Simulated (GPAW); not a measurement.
## Li chain with an Au atom bridging one bond: current against bias, fitted and tested on a withheld row

System: Li chain with an Au atom bridging one bond, 12 Li and 1 Au in the cell. Cell as run: a = 9.000, b = 9.000, c = 35.600 Å, angles 90.0, 90.0, 90.0°, 13 atoms. From the study “Ballistic transport through a Li chain with an Au atom bridging one bond, from relaxation to T(E)”.

Method: GPAW LCAO, PAW setups; relaxation of the junction within the symmetry of its start, lead ends held; GPAW LCAO, PAW setups; Landauer transmission from Green's functions with principal layers (ASE), zero bias (GPAW 26.7.0). Settings shared by all rows: DZP basis, PBE, grid spacing 0.2 Å, smearing width 0.1 eV, energies (-2, 2, 0.025) eV, broadening 0.0001 eV, 1×1×2 SCF mesh, 13 k-points along the leads, period 8.85 Å, temperature 300 K. The leads kept an estimated spacing and the cell its length, so the junction may be under some tension or compression. The geometry comes from the orbital basis, which tends to overbind, and kept the symmetry of the start, so a structure of lower symmetry may lie lower. The run had no spin polarisation, so a magnetic state, which chains and small molecules with open shells often have, wasn't tested. Spin-orbit coupling is left out, which matters for the heavy atoms here. The currents use the zero-bias T(E) throughout, which holds only while the bias is small against the distance to the nearest feature.

Current through one cell, from the zero-bias transmission. not self-consistent under bias; the bias window is split evenly.

The table, with one value held back:

| bias (V) | current (μA) |
| --- | --- |
| 0.1 | 1.27 |
| 0.2 | 2.53 |
| 0.5 | 6.15 |
| 1 | ? |
| 1.5 | 13.69 |
| 2 | 13.96 |

**Question.** What current should the row at bias = 1 V hold? Fit a suitable law to the other rows.

**Law.** With a transmission fixed at zero bias and a window split evenly, the current is odd in the bias: the first term is the conductance and the next ones follow the change of the transmission across the window. In symbols, I = c1 V + c3 V³ + c5 V⁵, with current in μA.

**Fit.** Least squares on 5 rows gives c1 = 12.7443, c3 = -1.8221 and c5 = 0.095259.

```
bias (V)  computed     fit  computed − fit
     0.1      1.27   1.273          -0.003
     0.2      2.53   2.534          -0.004
     0.5      6.15   6.147           0.003
     1.5     13.69  13.690           0.000
       2     13.96  13.960           0.000
```

In this fit the linear term is a conductance of 0.164 G₀ (G₀ = 77.48 μS).

**Prediction.** At bias = 1 V the law predicts 11.017 μA. The computed value is 11.10 μA, 0.083 above the prediction (0.7 % of it). The row lies between fitted rows, so this is an interpolation. The miss is 32 times the rms residual of the fit, 0.003.

Run time: 74 s on 1 thread of Arm Neoverse V1, shared host (GPAW, transmission, PBE, LCAO, Li12Au, 13 atoms, k-mesh 1×1×2, basis dzp, transverse mesh 1×1).

[Logs are printed without paths, hosts, clocks, repeated set-up lines and the standing remarks that a program may print on its own settings, such as how far it seeks lower states.]

[Hosts, paths, dates, database ids (printed as entryN), source tags and the programs' standing remarks are cut or masked in the printed files.]
